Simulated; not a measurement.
## HfO2 (P2_1/c), small polaron or free hole

Question: is an added hole in HfO2 (P2_1/c) a free carrier or a small polaron? The trial puts it on one O atom. The model is a cell of 96 host atoms; several levels of theory are compared, with their cost.

Program: an electronic-structure code. Level of theory: plane-wave PAW DFT, PBE0 form with 0.202 exact exchange; relaxation of all atoms of a supercell at fixed charge in a uniform background. Results are calculated unless marked as measured.

In doubt: the hybrid run may have settled on a false gap or state, so the values of those runs are not to be relied on.

**1. Starting point**

The cell holds 96 atoms: 32 Hf and 64 O. Its edges and angles: a = 10.191 Å, b = 10.354 Å, c = 10.541 Å, α = 90.0°, β = 99.6°, γ = 90.0°. It derives from HfO2 (space group P2_1/c). Nearest the centre at fractional (0.536, 0.581, 0.420): O84 at 0.00 Å, Hf73 at 2.24 Å, Hf2 at 2.25 Å, Hf88 at 2.33 Å, O91 at 2.53 Å, O22 at 2.57 Å, O81 at 2.79 Å, O93 at 2.79 Å. The cell carries charge +1.

Known beforehand: the electronic dielectric constant, principal values (4.69, 5.06, 5.10), and the static one, principal values (14.94, 18.82, 20.95), from a response run on this crystal (DFPT, PBEsol) at that run's own cell.

The cell's shortest repeat is 10.2 Å.

The centre named in tables marks the trial (one O atom), and distances without another origin count from it. The distances above are those of the displaced start.

**2. Relaxation with the hole, PBE0 (α = 0.202)**

Semilocal functionals spread an added carrier through self-interaction, so the relaxation is made with exact exchange mixed in. Its share α is set to 1/ε∞ of the host. A carrier doesn't trap itself from the perfect lattice, where equivalent sites compete, so the atoms around the trial site start displaced and the spin starts there. The total moment is locked to that of one carrier.

Input file qp1_M1_trap.hrelax/input.yaml:

```yaml
crystal:
  lattice:
    - [10.19133002, 0.0, -0.00380785]
    - [0.0, 10.35404657, 0.0]
    - [-1.7567397, 0.0, 10.39395735]
  atoms:
    - { symbol: Hf, position: [0.138573, 0.228522, 0.354089] }
    - { symbol: Hf, position: [0.344575, 0.468285, 0.393211] }
    - { symbol: Hf, position: [0.361427, 0.271478, 0.145911] }
[... 1 atom line left out ...]
    - { symbol: O, position: [0.223567, 0.370909, 0.489995] }
[... 2 atom lines left out ...]
    - { symbol: O, position: [0.223567, 0.379091, 0.239995] }
[... 1 atom line left out ...]
    - { symbol: O, position: [0.464384, 0.418665, 0.079556] }
    - { symbol: O, position: [0.464384, 0.331335, 0.329556] }
[... 3 atom lines left out ...]
    - { symbol: Hf, position: [0.361427, 0.271478, 0.645911] }
[... 6 atom lines left out ...]
    - { symbol: O, position: [0.464384, 0.418665, 0.579556] }
[... 2 atom lines left out ...]
    - { symbol: Hf, position: [0.138573, 0.728522, 0.354089] }
    - { symbol: Hf, position: [0.361427, 0.978522, 0.395911] }
    - { symbol: Hf, position: [0.361427, 0.771478, 0.145911] }
    - { symbol: Hf, position: [0.138573, 0.521478, 0.104089] }
    - { symbol: O, position: [0.223567, 0.870909, 0.489995] }
    - { symbol: O, position: [0.276433, 0.620909, 0.260005] }
    - { symbol: O, position: [0.276433, 0.629091, 0.010005] }
    - { symbol: O, position: [0.223567, 0.879091, 0.239995] }
[... 1 atom line left out ...]
    - { symbol: O, position: [0.464384, 0.918665, 0.079556] }
    - { symbol: O, position: [0.464384, 0.831335, 0.329556] }
[... 3 atom lines left out ...]
    - { symbol: Hf, position: [0.361427, 0.771478, 0.645911] }
    - { symbol: Hf, position: [0.138573, 0.521478, 0.604089] }
[... 1 atom line left out ...]
    - { symbol: O, position: [0.276433, 0.620909, 0.760005] }
    - { symbol: O, position: [0.276433, 0.629091, 0.510005] }
[... 2 atom lines left out ...]
    - { symbol: O, position: [0.464384, 0.918665, 0.579556] }
[... 2 atom lines left out ...]
    - { symbol: Hf, position: [0.638573, 0.228522, 0.354089] }
    - { symbol: Hf, position: [0.861427, 0.478522, 0.395911] }
[... 2 atom lines left out ...]
    - { symbol: O, position: [0.723567, 0.370909, 0.489995] }
[... 2 atom lines left out ...]
    - { symbol: O, position: [0.723567, 0.379091, 0.239995] }
[... 6 atom lines left out ...]
    - { symbol: Hf, position: [0.861427, 0.271478, 0.645911] }
    - { symbol: Hf, position: [0.638573, 0.021478, 0.604089] }
[... 3 atom lines left out ...]
    - { symbol: O, position: [0.723567, 0.379091, 0.739995] }
[... 1 atom line left out ...]
    - { symbol: O, position: [0.964384, 0.418665, 0.579556] }
[... 2 atom lines left out ...]
    - { symbol: Hf, position: [0.648779, 0.74272, 0.347262] }
[... 2 atom lines left out ...]
    - { symbol: Hf, position: [0.638573, 0.521478, 0.104089] }
    - { symbol: O, position: [0.723567, 0.870909, 0.489995] }
    - { symbol: O, position: [0.776433, 0.620909, 0.260005] }
[... 1 atom line left out ...]
    - { symbol: O, position: [0.723567, 0.879091, 0.239995] }
    - { symbol: O, position: [0.535616, 0.668665, 0.170444] }
[... 2 atom lines left out ...]
    - { symbol: O, position: [0.535616, 0.581335, 0.420444], spin: 1.0 }
    - { symbol: Hf, position: [0.638573, 0.728522, 0.854089] }
[... 1 atom line left out ...]
    - { symbol: Hf, position: [0.861427, 0.771478, 0.645911] }
    - { symbol: Hf, position: [0.648378, 0.51549, 0.621122] }
[... 1 atom line left out ...]
    - { symbol: O, position: [0.776433, 0.620909, 0.760005] }
    - { symbol: O, position: [0.776433, 0.629091, 0.510005] }
    - { symbol: O, position: [0.723567, 0.879091, 0.739995] }
    - { symbol: O, position: [0.535616, 0.668665, 0.670444] }
[... 2 atom lines left out ...]
    - { symbol: O, position: [0.535616, 0.581335, 0.920444] }
  host:
    repeats: [2, 2, 2]
    atoms:
      - { symbol: Hf, position: [0.277146, 0.457045, 0.708178] }
      - { symbol: Hf, position: [0.722854, 0.957045, 0.791822] }
      # ... 10 more atoms of the perfect host
total_charge: 1
basis:
  ecutwfc: 420
  xc_grid: 2
hamiltonian:
  xc: { preset: pbe0, exx: 0.202 }
kpoints:
  mp_grid: { grid: [1, 1, 1] }
magnetization:
  spin_polarized: true
  initial_magnetization: 1
  spin_locking: { lock_magnetization: hard }
scf:
  occupations: { method: fixed }
  max_iter: 100
output:
  forces: true
  charged_corrections:
    epsilon: [[5.04, 0.0, 0.14], [0.0, 5.06, 0.0], [0.14, 0.0, 4.75]]
    static_epsilon: [[20.63, 0.0, 1.36], [0.0, 18.82, 0.0], [1.36, 0.0, 15.26]]
    defect_position: [0.535615, 0.581335, 0.420444]
relax:
  f_tol: 0.03
  max_steps: 45
  random_displacement: { amplitude: 0.02, seed: 7958 }
checkpoint:
  write: "../qp1_M1_trap.hrelax.run"
  compress: false
  write_wavefunctions: true
  write_every: 100000
```

The run is started by

```console
> dft run input.yaml --threads 10 --pin off --max-ram 65945MiB --backend cuda --events-out ev --progress --plain --runs-dir out
```

Numbers of over 12 decimals in the logs are rounded to 6 here.

The log of the run:

```text
[... repeated set-up lines and file paths are left out, and long positions are rounded to six places ...]
Engine: dft, x86_64-unknown-linux-gnu
Pseudopotentials: kind: paw
Pseudopotential: Hf, paw, valence charge 26, recommended cutoff 420 eV (normal), Hf.paw
Pseudopotential: O, paw, valence charge 6, recommended cutoff 420 eV (normal), O.paw
Functional definition: unnamed
  parameter a_1 = 0.202
  exchange = (1 - a_1)*pbe_x + a_1*exact_x
  correlation = pbe_c
davidson cushion auto → on  (no smearing: the cushion is to keep the highest requested band from converging to the state above it; pin scf.eigensolver.cushion to override)
device memory: the entry about to start is reckoned to put 7.6 GiB on a device that reports 78.6 GiB free
GPU FFT provider: cuFFT
GPU libraries: cuBLAS 13.8.2, cuFFT 12.4.0, cuSOLVER 12.3.4
Crystal: 96 atoms, lattice volume = 1096.717 Å³
Basis set: ecut = 420 eV, 21483 PW (Γ), exchange–correlation on 144×144×144 points (8 copies of the dense FFT grid, shifted against one another)
Bands: 730, of which v1, the nominal top of the filled ones, is band 608 counted from 1 (607 counted from 0)
Symmetry: 1 space group operations
k-points: 1
Non-local potential: Hf, projectors of the file, l = 0: 3, l = 1: 2, l = 2: 2, l = 3: 3
Non-local potential: O, projectors of the file, l = 0: 2, l = 1: 2, l = 2: 1
PAW form: soft (Blöchl's): semilocal exchange-correlation on the pseudo side does not see the compensation charge
PAW frozen core: Hf, regenerated for the run's functional, and the local potential with it (the file was generated under x = pbe(κ = 0.804, μ = 0.219515), c = pbe(β = 0.066725))
PAW frozen core: O, regenerated for the run's functional, and the local potential with it (the file was generated under x = pbe(κ = 0.804, μ = 0.219515), c = pbe(β = 0.066725))
PAW one-centre angular grid: Hf, 590 points (default); XC on 64 Gauss nodes
PAW one-centre angular grid: O, 110 points (default); XC on 64 Gauss nodes
Initial density: superposition of atomic densities (chi_scale 0.1, normalization cell, long waves kept (reshape's long-wave potential 0.12 eV rms))
Starting moments: Σ|m| = 1 μB on 1 of 96 sites
Initial wavefunctions: pseudopotential atomic-orbital guess
GPU buffer pool allocated for 373248 grid points (all kernels)
GPU transforms: local potential and band sums: pruned to the plane-wave sphere, on 72×72×72
Functional: x = pbe(κ = 0.804, μ = 0.219515), c = pbe(β = 0.066725), warm-up for x = 0.798 pbe(κ = 0.804, μ = 0.219515) + 0.202 exact, c = pbe(β = 0.066725)
iter 1 solved again at ethr=6.40e-3 eV; its pass at ethr=1.00e-1 eV (dr2=7.77e1 eV) is discarded
SCF iter   1: F=—  HF=-539608.951721 eV  |F-HF|=—  |Δ(HF+E_count)|=         —  Δρ=4.44e-2 (↑4.36e-2 ↓4.44e-2)  dr2=7.96e1  dr2_m=2.63e-1  M=1.000 μB ∫|m|=1.146 μB  β_m=0.30  ethr=6.40e-3  ⟨swp⟩=6.0  Hψ=9329  notcnv=0  reapply=2
preconditioner: auto → none  [insulator: Δε(μ)=0.719 eV  Ē_g=18.978 eV  n_scr=410 (ndim 8)  ℏωp=38.0 eV  f_vac=0.008]
SCF iter   2: F=—  HF=-539589.217968 eV  |F-HF|=—  |Δ(HF+E_count)|=    1.97e1  Δρ=3.03e-2 (↑2.36e-2 ↓3.03e-2)  dr2=2.77e1  dr2_m=6.81e-1  M=1.000 μB ∫|m|=1.262 μB  β_m=0.35  ethr=6.40e-3  ⟨swp⟩=4.5  Hψ=3468  notcnv=0
SCF iter   3: F=—  HF=-539587.729441 eV  |F-HF|=—  |Δ(HF+E_count)|=    1.49e0  Δρ=2.12e-2 (↑1.82e-2 ↓2.12e-2)  dr2=1.94e1  dr2_m=1.86e-1  M=1.000 μB ∫|m|=1.168 μB  β_m=0.34  ethr=2.28e-3  ⟨swp⟩=4.0  Hψ=3478  notcnv=0
SCF iter   4: F=—  HF=-539584.925519 eV  |F-HF|=—  |Δ(HF+E_count)|=    2.80e0  Δρ=1.07e-2 (↑8.26e-3 ↓1.07e-2)  dr2=1.99e0  dr2_m=1.16e-1  M=1.000 μB ∫|m|=1.189 μB  β_m=0.35  ethr=1.59e-3  ⟨swp⟩=3.0  Hψ=3426  notcnv=0
SCF iter   5: F=—  HF=-539585.444001 eV  |F-HF|=—  |Δ(HF+E_count)|=   5.18e-1  Δρ=9.45e-3 (↑4.70e-3 ↓9.45e-3)  dr2=1.90e0  dr2_m=1.52e-1  M=1.000 μB ∫|m|=1.165 μB  β_m=0.33  ethr=1.64e-4  ⟨swp⟩=3.0  Hψ=3514  notcnv=0
SCF iter   6: F=—  HF=-539585.333071 eV  |F-HF|=—  |Δ(HF+E_count)|=   1.11e-1  Δρ=4.08e-3 (↑2.60e-3 ↓4.08e-3)  dr2=2.14e-1  dr2_m=3.23e-2  M=1.000 μB ∫|m|=1.167 μB  β_m=0.44  ethr=1.56e-4  ⟨swp⟩=3.0  Hψ=3224  notcnv=0
SCF iter   7: F=—  HF=-539585.424448 eV  |F-HF|=—  |Δ(HF+E_count)|=   9.14e-2  Δρ=1.46e-3 (↑1.40e-3 ↓1.46e-3)  dr2=6.97e-2  dr2_m=2.44e-3  M=1.000 μB ∫|m|=1.171 μB  β_m=0.42  ethr=1.76e-5  ⟨swp⟩=3.0  Hψ=3571  notcnv=0
SCF iter   8: F=—  HF=-539585.428022 eV  |F-HF|=—  |Δ(HF+E_count)|=   3.57e-3  Δρ=8.90e-4 (↑5.81e-4 ↓8.90e-4)  dr2=2.68e-2  dr2_m=8.69e-4  M=1.000 μB ∫|m|=1.175 μB  β_m=0.35  ethr=5.74e-6  ⟨swp⟩=3.0  Hψ=3741  notcnv=0
iter 9 solved again at ethr=1.05e-7 eV; its pass at ethr=2.20e-6 eV (dr2=1.28e-3 eV) is discarded
SCF iter   9: F=—  HF=-539585.426804 eV  |F-HF|=—  |Δ(HF+E_count)|=   1.22e-3  Δρ=2.85e-4 (↑2.26e-4 ↓2.85e-4)  dr2=1.29e-3  dr2_m=3.84e-4  M=1.000 μB ∫|m|=1.175 μB  β_m=0.35  ethr=1.05e-7  ⟨swp⟩=3.0  Hψ=6702  notcnv=0
SCF iter  10: F=—  HF=-539585.426764 eV  |F-HF|=—  |Δ(HF+E_count)|=   4.01e-5  Δρ=1.94e-4 (↑1.52e-4 ↓1.94e-4)  dr2=3.72e-4  dr2_m=2.15e-4  M=1.000 μB ∫|m|=1.175 μB  β_m=0.44  ethr=1.05e-7  ⟨swp⟩=3.0  Hψ=3467  notcnv=0
SCF iter  11: F=—  HF=-539585.426830 eV  |F-HF|=—  |Δ(HF+E_count)|=   6.66e-5  Δρ=8.36e-5 (↑7.40e-5 ↓8.36e-5)  dr2=8.45e-5  dr2_m=4.32e-5  M=1.000 μB ∫|m|=1.176 μB  β_m=0.47  ethr=3.06e-8  ⟨swp⟩=3.0  Hψ=3626  notcnv=0
SCF iter  12: F=—  HF=-539585.426858 eV  |F-HF|=—  |Δ(HF+E_count)|=   2.74e-5  Δρ=4.65e-5 (↑4.65e-5 ↓4.23e-5)  dr2=7.28e-5  dr2_m=7.21e-6  M=1.000 μB ∫|m|=1.176 μB  β_m=0.39  ethr=6.96e-9  ⟨swp⟩=3.5  Hψ=3899  notcnv=0
SCF iter  13: F=—  HF=-539585.426850 eV  |F-HF|=—  |Δ(HF+E_count)|=   8.01e-6  Δρ=5.06e-5 (↑1.62e-5 ↓5.06e-5)  dr2=3.32e-5  dr2_m=8.95e-6  M=1.000 μB ∫|m|=1.176 μB  β_m=0.44  ethr=5.99e-9  ⟨swp⟩=3.0  Hψ=3539  notcnv=0
SCF iter  14: F=—  HF=-539585.426850 eV  |F-HF|=—  |Δ(HF+E_count)|=   2.38e-7  Δρ=1.60e-5 (↑1.07e-5 ↓1.60e-5)  dr2=6.99e-6  dr2_m=5.88e-7  M=1.000 μB ∫|m|=1.176 μB  β_m=0.38  ethr=2.73e-9  ⟨swp⟩=3.0  Hψ=3277  notcnv=0
SCF iter  15: F=—  HF=-539585.426849 eV  |F-HF|=—  |Δ(HF+E_count)|=   5.07e-7  Δρ=1.01e-5 (↑7.63e-6 ↓1.01e-5)  dr2=1.84e-6  dr2_m=3.42e-7  M=1.000 μB ∫|m|=1.176 μB  β_m=0.36  ethr=5.75e-10  ⟨swp⟩=3.0  Hψ=3531  notcnv=0
SCF iter  16: F=—  HF=-539585.426849 eV  |F-HF|=—  |Δ(HF+E_count)|=   1.37e-7  Δρ=8.31e-6 (↑3.48e-6 ↓8.31e-6)  dr2=7.58e-7  dr2_m=2.15e-7  M=1.000 μB ∫|m|=1.176 μB  β_m=0.38  ethr=1.51e-10  ⟨swp⟩=3.0  Hψ=3322  notcnv=0
SCF iter  17: F=—  HF=-539585.426849 eV  |F-HF|=—  |Δ(HF+E_count)|=   1.36e-8  Δρ=2.94e-6 (↑1.80e-6 ↓2.94e-6)  dr2=1.00e-7  dr2_m=3.48e-8  M=1.000 μB ∫|m|=1.176 μB  β_m=0.37  ethr=6.24e-11  ⟨swp⟩=3.0  Hψ=3271  notcnv=0
[...]
hybrid outer 1: dexx = +2.104e-3 eV, tail = 7.45e-6 eV
SCF iter   1: F=—  HF=-539535.578084 eV  |F-HF|=—  |Δ(HF+E_count)|=         —  Δρ=2.50e-6 (↑2.30e-6 ↓2.50e-6)  dr2=2.29e-7  dr2_m=8.49e-9  M=1.000 μB ∫|m|=1.411 μB  β_m=0.30  ethr=3.07e-9  ⟨swp⟩=6.0  Hψ=3285  notcnv=0
SCF iter   2: F=—  HF=-539535.578084 eV  |F-HF|=—  |Δ(HF+E_count)|=   1.59e-7  Δρ=1.98e-6 (↑1.74e-6 ↓1.98e-6)  dr2=6.63e-8  dr2_m=7.04e-9  M=1.000 μB ∫|m|=1.411 μB  β_m=0.41  ethr=1.69e-11  ⟨swp⟩=6.0  Hψ=4854  notcnv=0  defer=1
SCF iter   3: F=—  HF=-539535.578084 eV  |F-HF|=—  |Δ(HF+E_count)|=   1.07e-8  Δρ=9.80e-7 (↑9.80e-7 ↓9.18e-7)  dr2=1.24e-8  dr2_m=2.51e-9  M=1.000 μB ∫|m|=1.411 μB  β_m=0.49  ethr=1.00e-11 (applied; sched 5.36e-12)  ⟨swp⟩=7.5  Hψ=3299  notcnv=0  defer=2
SCF iter   4: F=—  HF=-539535.578084 eV  |F-HF|=—  |Δ(HF+E_count)|=   1.28e-9  Δρ=6.97e-7 (↑4.48e-7 ↓6.97e-7)  dr2=9.56e-9  dr2_m=1.35e-9  M=1.000 μB ∫|m|=1.411 μB  β_m=0.44  ethr=9.91e-12 (applied; sched 1.00e-12)  ⟨swp⟩=9.0  Hψ=3277  notcnv=0
SCF iter   5: F=-539535.578084 eV  HF=-539535.578084 eV  |F-HF|=0.00e0  |Δ(HF+E_count)|=   1.28e-9  Δρ=3.00e-7 (↑2.71e-7 ↓3.00e-7)  dr2=4.97e-10  dr2_m=5.50e-10  M=1.000 μB ∫|m|=1.411 μB  ethr=9.83e-12 (applied; sched 1.00e-12)  ⟨swp⟩=8.0  Hψ=3264  notcnv=0
SCF 54 converged in 5 iterations: F = -539535.578084 eV  dr2 = 4.97e-10
  Residual-converged pass: ⟨swp⟩=3.0  Hψ=2997  notcnv=0  max |occ|·‖R‖ = 7.9e-7 eV (tolerance 8.4e-7 eV)  dr2=5.21e-10  dr2_m=5.59e-10  dr2_onsite=1.42e-10  max |Δocc| = 0.0e0
hybrid outer 2: dexx = +1.422e-7 eV, tail = 1.79e-8 eV, Δε = 4.68e-5 eV (about 3.10e-6 eV left of the loop's levels), ΔF = 7.19e-3 eV/Å (tail 8.05e-3)
SCF iter   1: F=—  HF=-539535.578084 eV  |F-HF|=—  |Δ(HF+E_count)|=         —  Δρ=3.92e-7 (↑3.36e-7 ↓3.92e-7)  dr2=1.68e-9  dr2_m=7.47e-10  M=1.000 μB ∫|m|=1.411 μB  β_m=0.30  ethr=1.01e-11 (applied; sched 7.35e-12)  ⟨swp⟩=10.0  Hψ=5058  notcnv=0  reapply=2
SCF iter   2: F=-539535.578084 eV  HF=-539535.578084 eV  |F-HF|=1.16e-10  |Δ(HF+E_count)|=    0.00e0  Δρ=2.79e-7 (↑2.48e-7 ↓2.79e-7)  dr2=5.07e-10  dr2_m=4.77e-10  M=1.000 μB ∫|m|=1.411 μB  ethr=9.86e-12 (applied; sched 1.00e-12)  ⟨swp⟩=9.0  Hψ=3267  notcnv=0
SCF 55 converged in 2 iterations: F = -539535.578084 eV  dr2 = 5.07e-10
  Residual-converged pass: ⟨swp⟩=2.0  Hψ=2975  notcnv=0  max |occ|·‖R‖ = 3.4e-7 eV (tolerance 8.4e-7 eV)  dr2=4.90e-10  dr2_m=4.80e-10  dr2_onsite=1.82e-10  max |Δocc| = 0.0e0
hybrid outer 3: dexx = +3.385e-10 eV, tail = 2.36e-9 eV, Δε = 1.87e-6 eV (about 1.30e-6 eV left of the loop's levels), ΔF = 5.17e-4 eV/Å (tail 1.29e-3)
the filled states extend beyond the cell (their overlap across the Brillouin zone is 0.001, against 0 in a metal and nearly 1 for localised states). With one k-point a hybrid's gap, moments and forces can then be wrong. [...]
this state was not tested for a lower state beside it, because the functional holds exact exchange (a hybrid, or Hartree-Fock), whose exchange loop this test does not read (fock_operator); [...]
relax step  16: F+E_penalty+E_count = -539535.57808389 eV  Δ(F+E_penalty+E_count) = -4.783e-5 eV  max|allowed force component| = 4.625e-3 eV/Å  Δτ_max = 0.0013 Å  (12 SCF iters, accepted)
hybrid SCF converged: 3 outer / 12 inner (+0 warm-up), last move |dexx| = 3.39e-10 eV, tail = 2.36e-9 eV
Magnetization: 1.0000 μB (608.0000 up, 607.0000 down)
Absolute magnetization: 1.4171 μB (∫|ρ↑−ρ↓|, with the PAW one-centre terms)
Spin contamination: 0.0060 ħ² per cell (⟨S²⟩ above its minimum at these occupations)
Per-site moments (μB) at R_I (Å): [(-8.255787955854307e-5, 0.840609), (-0.00301621, 0.845698), (-0.00301688, 0.845677), [... 93 left out ...]
Free energy (F): -539535.578084 eV
Harris-Foulkes:  -539535.578084 eV  (|F-HF|=1.16e-10)
Internal energy: -539535.578084 eV  (E = F + TS)
E sigma→0 (E₀):  -539535.578084 eV
Fermi energy:    13.102546 (↑ 13.102546, ↓ 13.095739) eV
--- Per-component energies (eV) ---
  E_band       = -2646.205817
  E_kinetic    = 24674.029480
  E_local      = -195649.754954  (includes V_loc(G=0)·N_el)
  E_nonlocal   = -37126.135957
  E_hartree    = 89543.473601
  E_xc         = -11632.154472
  E_vxc        = -11830.717929  (∫ρ·V_xc dr)
  E_exx        = -4403.272872  (= α·E_x^exact, valence–valence)
  E_paw        = -229672.719876  (= ΣΔE_a)
  E_vpaw       = 47005.814218  (= ΣTr[D̂ρ^β])
  E_aug_tail   = 0.157916  (compensation charges beyond the density's cutoff)
  E_ewald      = -175296.928588
  E_core_change = 27.727639  (= ΣΔE_core)
  E_smearing   = -0.000000  (= −TS)
  E_closure    = -0.000000  (closes the sum)
  E_deformation_potential = 23.568884  (in the stress; not in F)
  Σ components = -539535.578084   (vs F -539535.578084, Δ=0.00e0)
--- Forces (eV/Å), atoms counted from 1 ---
  atom   1  Hf     0.00161578     0.00298357     0.00015955
  atom   2  Hf     0.00159854     0.00006726     0.00010106
  [... 8 atoms left out ...]
  atom  11  O      0.00033429    -0.00001930     0.00028151
  [... 10 atoms left out ...]
  atom  22  O      0.00080925     0.00129865    -0.00094026
  [... 12 atoms left out ...]
  atom  35  O     -0.00000615     0.00066337    -0.00092083
  [... 37 atoms left out ...]
  atom  73  Hf    -0.00095880    -0.00462561     0.00092071
  [... 7 atoms left out ...]
  atom  81  O      0.00069185    -0.00011216     0.00031722
  [... 2 atoms left out ...]
  atom  84  O      0.00041056     0.00125839     0.00053837
  [... 3 atoms left out ...]
  atom  88  Hf    -0.00056938     0.00033962    -0.00096483
  [... 2 atoms left out ...]
  atom  91  O     -0.00030531     0.00073890    -0.00033653
  [... 1 atom left out ...]
  atom  93  O      0.00126178    -0.00104442     0.00094267
  [... 3 atoms left out ...]
  max |Σ_I F_I| component: 7.11e-5 eV/Å
--- Charged-cell corrections in eV (Makov–Payne, q = +1.000 e, ε = [[20.630, 0.000, 1.360], [0.000, 18.820, 0.000], [1.360, 0.000, 15.260]]) ---
  F (periodic)     = -539535.578084  (uncorrected; the corrections below are reported, never added to it)
  E_corr1          = +0.108985  (monopole, q²α_M/2ε̄L, of the cell on which ε is isotropic)
  F Makov-Payne    = -539535.469098  (F + E_corr1; no measured alignment; for a localised charge, not one spread in a band: unchecked)
  no potential alignment in this run, which stands beside a crystal: run the host's input off dft write-host-input, and read the two finished runs by dft place-levels (neither reads a slab, a wire or a sheet, whose cell leaves a vacuum)
--- Band table (eV) ---
  k-point 0 ↑: bands = ["-49.3111", "-49.3050", "-49.3050", "-49.3030", [... 655 left out ...] "21.4207", "21.4939", "21.4940", "21.5144"]
  k-point 0 ↓: bands = ["-49.3152", "-49.3092", "-49.3092", "-49.3072", [... 655 left out ...] "21.4193", "21.5073", "21.5073", "21.5144"]
  guard bands above this table: 67 of the run's 730 bands. The solve was not asked for them (output.publish_guard_bands: true or output.eigenvalues: true publishes all)
--- Relaxed structure (16 steps of the walk, 12 accepted, 0 SCFs on fresh bases) ---
  F+E_penalty+E_count = -539535.57808389 eV   max|allowed force component| = 4.625e-3 eV/Å
  atoms:
    - { symbol: Hf, position: [0.137706, 0.229384, 0.354138] }
    - { symbol: Hf, position: [0.360320, 0.479911, 0.396124] }
    [... 8 atoms left out ...]
    - { symbol: O, position: [0.466004, 0.334389, 0.328061] }
    [... 10 atoms left out ...]
    - { symbol: O, position: [0.466009, 0.415960, 0.578070] }
    [... 12 atoms left out ...]
    - { symbol: O, position: [0.465996, 0.834364, 0.328089] }
    [... 37 atoms left out ...]
    - { symbol: Hf, position: [0.639696, 0.729929, 0.353473] }
    [... 7 atoms left out ...]
    - { symbol: O, position: [0.534018, 0.665981, 0.171524] }
    [... 2 atoms left out ...]
    - { symbol: O, position: [0.534027, 0.584365, 0.421517] }
    [... 3 atoms left out ...]
    - { symbol: Hf, position: [0.639697, 0.520447, 0.603470] }
    [... 2 atoms left out ...]
    - { symbol: O, position: [0.775947, 0.629419, 0.509016] }
    [... 1 atom left out ...]
    - { symbol: O, position: [0.534015, 0.665989, 0.671510] }
    [... 3 atoms left out ...]
```

It took 3.5 min on 1 × NVIDIA H100 80GB HBM3 with 10 threads of AMD EPYC 7R13 (Zen 3), shared host; peak memory 3.1 GiB.

(Continued in part 2 of 2.)

[Logs are printed without paths, hosts, clocks, repeated set-up lines and the standing remarks that a program may print on its own settings, such as how far it seeks lower states.]

[Hosts, paths, dates, database ids (printed as entryN), source tags and the programs' standing remarks are cut or masked in the printed files.]

[For some hosts the program warned that the k-mesh of the response run may be too coarse for force constants and the static dielectric constant; such warnings are not shown here.]
